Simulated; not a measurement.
# Lattice dynamics of Hf (model cell, started as body-centred cubic)

Task: relax Hf (model cell, started as body-centred cubic), then find its harmonic phonons.

Calculated with an electronic-structure code; DFT LDA, scalar-relativistic, plane waves, PAW; PAW set soft_1.

This is a report of a sequence of runs, with most program output left out.

This is not the structure that Hf takes at ambient pressure and room temperature (hexagonal, No. 194); it is a model or a phase of other conditions.

### 1. The structure

Symmetry: Im-3m, No. 229, cubic system. Conventional cell: a = 3.530 Å, b = 3.530 Å, c = 3.530 Å, α = 90.00°, β = 90.00°, γ = 90.00°. Nearest to Hf lie 8 Hf at 3.06 Å.

### 2. Bringing the structure to rest

Harmonic phonons are second derivatives at a point where the forces vanish, and they are wanted at zero stress, so atoms and cell are relaxed first.

The input, input.yaml:

```yaml
crystal:
  lattice:
    - [-1.765, 1.765, 1.765]
    - [1.765, -1.765, 1.765]
    - [1.765, 1.765, -1.765]
  atoms:
    - { symbol: Hf, position: [0.0, 0.0, 0.0] }
kpoints:
  mp_grid: { grid: [16, 16, 16] }
hamiltonian:
  xc: lda
  pseudopotentials: { kind: paw, paw: { folder: soft_1 }, xc_functional: pbe }
scf:
  occupations: { method: gaussian, width: 0.1 }
output:
  forces: true
  stress: true
  eigenvalues: true
  write_density: true
  write_potential: true
  elf: true
  volumetric_format: npy
relax:
  adjacent_minimum: "off"
  f_tol: 0.005
  max_steps: 80
  cell: { stress_tol: 0.05 }
```

Started as:

```sh
$ dft run input.yaml --threads 4 --pin off --max-ram 16384MiB --backend cpu --events-out ev --progress --plain --runs-dir out
```

Wall time 6.4 s (4 threads of Intel Xeon Platinum 8259CL at 2.50GHz (Skylake/Cascade Lake), shared host); peak memory 0.43 GiB.

Step by step:

| step | energy less that of the first step (eV) | largest force component (eV/Å) | pressure (GPa) | volume (Å³) |
| --- | --- | --- | --- | --- |
| 1 | 0.0000 | 0.0000 | -7.51 | 21.99 |
| 2 | 0.0027 | 0.0000 | 9.63 | 18.93 |
| 3 | -0.0390 | 0.0000 | -0.68 | 20.54 |
| 4 | -0.0393 | 0.0000 | 0.06 | 20.40 |
| 5 | -0.0393 | 0.0000 | 0.00 | 20.41 |
| 6* | -0.0390 | 0.0000 | 0.00 | 20.41 |

Relaxation steps marked * repeat the geometry before them on a plane-wave basis chosen anew for their cell, so energy and pressure can jump there. Relaxation step 2 was tried and not accepted.

| conventional cell, symmetrised | before | after | change |
| --- | --- | --- | --- |
| a (Å) | 3.530 | 3.443 | -2.5 % |
| b (Å) | 3.530 | 3.443 | -2.5 % |
| c (Å) | 3.530 | 3.443 | -2.5 % |
| volume (Å³/atom) | 21.99 | 20.41 | -7.2 % |

Final coordinates:

```cif
data_structure
_symmetry_space_group_name_H-M 'P 1'
_symmetry_Int_Tables_number 1
_cell_length_a 2.9820
_cell_length_b 2.9820
_cell_length_c 2.9820
_cell_angle_alpha 109.471
_cell_angle_beta 109.471
_cell_angle_gamma 109.471
_cell_volume 20.41
loop_
_atom_site_label
_atom_site_type_symbol
_atom_site_fract_x
_atom_site_fract_y
_atom_site_fract_z
_atom_site_occupancy
Hf1 Hf 0.00000 0.00000 0.00000 1
```

Numbers from this step:

| Quantity | Value |
| --- | --- |
| pressure | -0.003821 GPa |
| volume per atom | 20.41 Å³ |
| gap on the k-mesh | 0 eV |

ELF in the ac plane of the conventional cell at fractional y = 0.000, with atoms of Hf within 0.2 Å of it. It is the smooth field of the valence electrons, not physical close to the nuclei.

Ten even steps from '0' (0.18) to '9' (0.86), each cell a mean:
```
99840023102699
98630034201479
65310244310146
21001345420012
00013444432100
11234433444321
33444433345443
12344433344432
00123444443200
10001344431000
54200244310134
88520134200368
99840023101589
99851013102699
```
Columns run along a (3.4 Å), rows up along c (3.4 Å), edges of the conventional cell, whose origin can differ from the input's. Atoms in or near the plane, at fractional coordinates: Hf at (0.00, 0.00).

Electrostatic potential energy in the ac plane of the conventional cell at fractional y = 0.000, with atoms of Hf within 0.2 Å of it. With pseudopotentials it is smooth inside the atoms' cores, unlike the true potential.

Ten even steps from '0' (-14 eV) to '9' (21 eV), each cell a mean:
```
31026899974002
00037899985200
01368999987520
45689999998754
78899999999887
99999999999999
99999999999999
99999999999999
88999999999988
56789999999876
12468999998632
00147999986300
21026899985101
42015899974003
```
Columns run along a (3.4 Å; values clipped at the 3rd and 97th percentile), rows up along c (3.4 Å), edges of the conventional cell, whose origin can differ from the input's. Atoms in or near the plane, at fractional coordinates: Hf at (0.00, 0.00).

Valence density in the ac plane of the conventional cell at fractional y = 0.000, with atoms of Hf within 0.2 Å of it. It is the smooth field of the valence electrons, not physical close to the nuclei.

Ten steps, logarithmic in the rise over the least value, from '_' (0 e/Å³) to '@' (53 e/Å³), each cell a mean:
```
@@%%++--..__________..--##%%
##**==::____________..::++##
==--::..______________..::--
....____________________....
____________________________
____________________________
____________________________
____________________________
____________________________
..________________________..
--::..________________..::--
**++--..______________::==++
%%##++::____________..--**%%
@@%%**--..__________..==##@@
```
Columns run along a (3.4 Å), rows up along c (3.4 Å), edges of the conventional cell, whose origin can differ from the input's. Atoms in or near the plane, at fractional coordinates: Hf at (0.00, 0.00).

In this step the volume went from 21.99 to 20.41 Å³/atom.

### 3. Tight relaxation

Phonons need a cell at rest on their own settings, so the relaxation is repeated with tight tolerances on forces and stress, using the mesh and the filling of the phonon run that follows.

input.yaml, the sections that differ from step 2:

```yaml
crystal:
  lattice:
    - [-1.7216838294, 1.7216838294, 1.7216838294]
    - [1.7216838294, -1.7216838294, 1.7216838294]
    - [1.7216838294, 1.7216838294, -1.7216838294]
  atoms:
    - { symbol: Hf, position: [0.0, 0.0, 0.0] }
scf:
  occupations: { method: methfessel_paxton, width: 0.2 }
output:
  forces: true
  stress: true
  eigenvalues: true
relax:
  adjacent_minimum: "off"
  f_tol: 0.001
  max_steps: 60
  cell: { stress_tol: 0.01 }
# kpoints, hamiltonian: as in step 2
```

Run time: 4 s. Hardware: 4 threads; peak memory 0.41 GiB.

Little changed from the start: no atom moved by 0.005 Å and no cell edge by 0.1 %.

This step gave:

- pressure: -8.47e-5 GPa
- volume per atom: 20.39 Å³

The forces vanish by symmetry and the pressure is 0.000 GPa, within the tolerances set. The cell now holds 20.39 Å³/atom.

### 4. Response at finite wavevector

Stability and thermal properties need the whole zone. Linear response on a 4×4×4 q mesh gives force constants as far as a supercell of that size would.

input.yaml, the sections that differ from step 3:

```yaml
crystal:
  lattice:
    - [-1.7209589871, 1.7209589871, 1.7209589871]
    - [1.7209589871, -1.7209589871, 1.7209589871]
    - [1.7209589871, 1.7209589871, -1.7209589871]
  atoms:
    - { symbol: Hf, position: [0.0, 0.0, 0.0] }
output:
  eigenvalues: true
phonons:
  method: dfpt
  qmesh: [4, 4, 4]
  temperatures: { t_max: 1000, t_step: 50 }
  qpath:
    path:
      - [[0.0, 0.0, 0.0], [0.5, -0.5, 0.5], [0.0, 0.0, 0.5], [0.0, 0.0, 0.0], [0.25, 0.25, 0.25], [0.5, -0.5, 0.5]]
      - [[0.25, 0.25, 0.25], [0.0, 0.0, 0.5]]
    npoints: 10
# kpoints, hamiltonian, scf: as in step 3
# relax: removed
```

It took 2.8 min on 4 threads; peak memory 3.8 GiB.

This step gave:

| Property | Result |
| --- | --- |
| sum-rule residual before enforcement | 3.78e-6 eV/Å² |
| lowest frequency on the path | -83.18 cm⁻¹ |
| highest frequency on the path or at a solved wavevector | 140.3 cm⁻¹ |
| lowest mode on the q mesh (acoustic modes at Γ apart) | -83 cm⁻¹ |

Frequencies (cm⁻¹) solved at each irreducible wavevector; negative means imaginary. Frequencies by wavevector, by row:

```csv
q in reciprocal lattice units,star,mode 1,mode 2,mode 3
0 0 0,1,0,0,0
0 0 0.25,12,-42.4,54.6,96.2
0 0 -0.5,6,-83,86.4,93.1
0 0.25 0.25,24,-51.8,59.2,111.9
0.25 0.25 0.25,2,-9.5,-9.5,-9.5
0.25 0.25 -0.25,6,74.4,90,90
0.25 -0.5 -0.5,12,97.4,117.4,120.5
-0.5 -0.5 -0.5,1,140.3,140.3,140.3
```

Interpolated from a 4×4×4 q mesh. The phonon branches at the labelled points (cm⁻¹):

```csv
point,branch 1,branch 2,branch 3
Γ,0,0,0
halfway,74,90,90
H,140,140,140
halfway,97,117,120
N,-83,86,93
halfway,-42,55,96
Γ,0,0,0
halfway,-40,-40,120
P,-10,-10,-10
halfway,76,110,110
H,140,140,140
jump to P,-10,-10,-10
halfway,-80,68,89
N,-83,86,93
```

Tetrahedra on a 28×28×28 mesh, mean over bins of 2 cm-1. Interpolated from a 4×4×4 q mesh. Phonon density of states against wavenumber; read off at these points:

```
wavenumber (cm⁻¹)  phonon density of states (1/cm⁻¹/cell)
            -83.0                                 0.00169
            -77.0                                   0.009
            -71.0                                  0.0120
            -67.0                                  0.0163
            -65.0                                  0.0161
            -59.0                                  0.0118
            -53.0                                 0.00966
            -47.0                                 0.00853
            -41.0                                 0.00772
            -35.0                                 0.00672
            -29.0                                 0.00587
            -23.0                                 0.00509
            -17.0                                 0.00419
            -11.0                                 0.00381
             -5.0                                 0.00364
              1.0                                 0.00371
              7.0                                 0.00361
             13.0                                 0.00408
             19.0                                 0.00507
             25.0                                 0.00627
             33.0                                 0.00821
             39.0                                 0.00972
             45.0                                  0.0111
             51.0                                  0.0125
             57.0                                  0.0138
             63.0                                  0.0152
             69.0                                  0.0169
             75.0                                  0.0187
             81.0                                  0.0212
             87.0                                  0.0233
             93.0                                  0.0249
             99.0                                  0.0388
            105.0                                  0.0460
            111.0                                  0.0471
            117.0                                  0.0263
            123.0                                  0.0140
            129.0                                  0.0108
            135.0                                 0.00738
            141.0                                  1.1e-4
```

Second derivatives of the energy by pair, one row for each kind of neighbour of each atom listed. Each entry sums the pair over the periodic images of the supercell that the q mesh stands for, and in a polar crystal it holds the long-range dipole part too. Force constants by pair, by row:

```csv
atom,neighbour,distance (Å),third of the trace (eV/Å²),along the pair's line (eV/Å²)
Hf1,itself,0,3.91,–
Hf1,Hf,2.981,-0.7627,-2.26
Hf1,Hf,3.442,0.5836,0.9955
Hf1,Hf,4.868,-0.0118,-0.3345
Hf1,Hf,5.708,-0.015,-0.053
Hf1,Hf,5.962,-0.0525,-0.0101
Hf1,Hf,6.884,-0.189,-0.4007
```

Symmetry leaves 8 wavevectors to solve. The lowest mode among them, the acoustic zeros apart, lies at q = (0, 0, -0.5) and is imaginary, 83.0i cm⁻¹, so the energy falls along it.

### 5. Results

* space group after relaxation (within 0.01 Å): Im-3m
* volume per atom: 20.4 Å³
* electronic character: no gap on this mesh
* lowest mode on the q mesh (acoustic modes at Γ apart): -83.0 cm⁻¹
* highest frequency on the path or at a solved wavevector: 140 cm⁻¹
* imaginary modes on the 4×4×4 q mesh: yes

What this shows: Modes are clearly imaginary (beyond 10i cm⁻¹) at 3 of the 8 irreducible wavevectors, most at q = (0, 0, -0.5) (83.0i cm⁻¹), so this structure is not a minimum of the energy. With no gap, or one that is small against the smearing, the frequencies hang on the k mesh and the smearing, most of all near Kohn anomalies. Spin-orbit coupling is left out, which can matter for the heavy elements here. The PAW files were made for PBE and serve the other functionals too. The starting cell was built on a prototype and not taken from a measurement, so the phase need not exist. These are harmonic frequencies at zero temperature: anharmonic shifts, linewidths and thermal expansion are left out.

[Logs are printed without paths, hosts, clocks, repeated set-up lines and the standing remarks that a program may print on its own settings, such as how far it seeks lower states.]

[Hosts, paths, dates, database ids (printed as entryN), source tags and the programs' standing remarks are cut or masked in the printed files.]
